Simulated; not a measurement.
**Rock-salt TiC, an end member of the NbC–TiC series (64 atoms): geometry optimisation**

The cell holds 64 atoms: 32 Ti and 32 C. Its edges and angles: a = 8.656 Å, b = 8.656 Å, c = 8.656 Å, α = 90.0°, β = 90.0°, γ = 90.0°. It derives from TiC. rock-salt NbC, 2 x 2 x 2 conventional cells, 32 of 32 Nb sites given to Ti at random (x = 1.000), lattice by Vegard's rule (a = 4.328 A), displaced by a Gaussian of 0.02 A; then relaxed.

```
method                          : Kohn-Sham DFT, PBE, PAW (set soft_2), plane waves
program                         : unnamed code
settings of one run             : cutoff 420 eV, 2×2×2 k-mesh, Gaussian occupations, smearing width 0.025 eV
cost                            : 2 runs, 2.2 min in all on 4 threads of Intel Xeon Platinum 8259CL at 2.50GHz (Skylake/Cascade Lake), shared host (the runs of this entry)
energy change in the relaxation : -9.144 meV/atom
r.m.s. displacement             : 0.034 Å
largest displacement            : 0.067 Å
free energy per atom            : -1376.1450 eV/atom
density                         : 4.906 g/cm³
pressure                        : 0.8345 GPa
r.m.s. force component          : 0.00256 eV/Å
wall time of the 2 DFT runs     : 2.2 min
```

Relaxation lowers the energy by 9.14 meV/atom and moves atoms by 0.034 Å r.m.s. By the final cutoffs no bond was broken or made. The r.m.s. move is of the size of the random displacements put into the start (0.035 Å r.m.s. in three dimensions). From the first step to the last the energy fell by 0.585 eV, and the largest move was 0.07 Å (Ti63). Judged within 0.08 Å, the space group went from Cm to Fm-3m.

**Structural relaxation of zinc-blende AlAs, an end member of the AlAs–AlP series (64 atoms)**

The cell holds 64 atoms: 32 Al and 32 As. Cell: a = 11.322 Å, b = 11.322 Å, c = 11.322 Å, α = 90.0°, β = 90.0°, γ = 90.0°. It derives from AlAs (zinc-blende), repeated 2×2×2. zinc-blende AlAs, 2 x 2 x 2 conventional cells, 0 of 32 As sites given to P at random (x = 0.000), lattice by Vegard's rule (a = 5.661 A); every coordinate displaced by a Gaussian of 0.07 A; then relaxed.

```
method                                           : Kohn-Sham DFT, PBE, PAW (set soft_2), plane waves
program                                          : unnamed code
settings of one run                              : cutoff 420 eV, 1×1×1 k-mesh, Fermi-Dirac occupations, smearing width 0.05 eV
cost                                             : 4 runs, 78 s in all on 4 threads of Intel Xeon Platinum 8259CL at 2.50GHz (Skylake/Cascade Lake), shared host (the runs of this entry)
notes                                            : One k-point samples the zone, so gaps and level spacings can miss the band edges.
energy change in the relaxation                  : -89.6 meV/atom
r.m.s. displacement                              : 0.131 Å
largest displacement                             : 0.271 Å
free energy per atom                             : -2697.2388 eV/atom
density                                          : 3.731 g/cm³
pressure                                         : 2.834 GPa
r.m.s. force component                           : 0.00391 eV/Å
spacing of highest filled and lowest empty level : 1.417 eV
wall time of the 4 DFT runs                      : 78 s
```

Relaxation lowers the energy by 89.6 meV/atom and moves atoms by 0.13 Å r.m.s.; the r.m.s. force component goes from 1.0 to 0.0039 eV/Å, the pressure goes from 3.8 to 2.8 GPa, and the gap from 1.07 to 1.42 eV. By the final cutoffs no bond was broken or made. The r.m.s. move is of the size of the random displacements put into the start (0.121 Å r.m.s. in three dimensions). From the first step to the last the energy fell by 5.734 eV, and the largest move was 0.27 Å (Al7).

[Logs are printed without paths, hosts, clocks, repeated set-up lines and the standing remarks that a program may print on its own settings, such as how far it seeks lower states.]

[Hosts, paths, dates, database ids (printed as entryN), source tags and the programs' standing remarks are cut or masked in the printed files.]
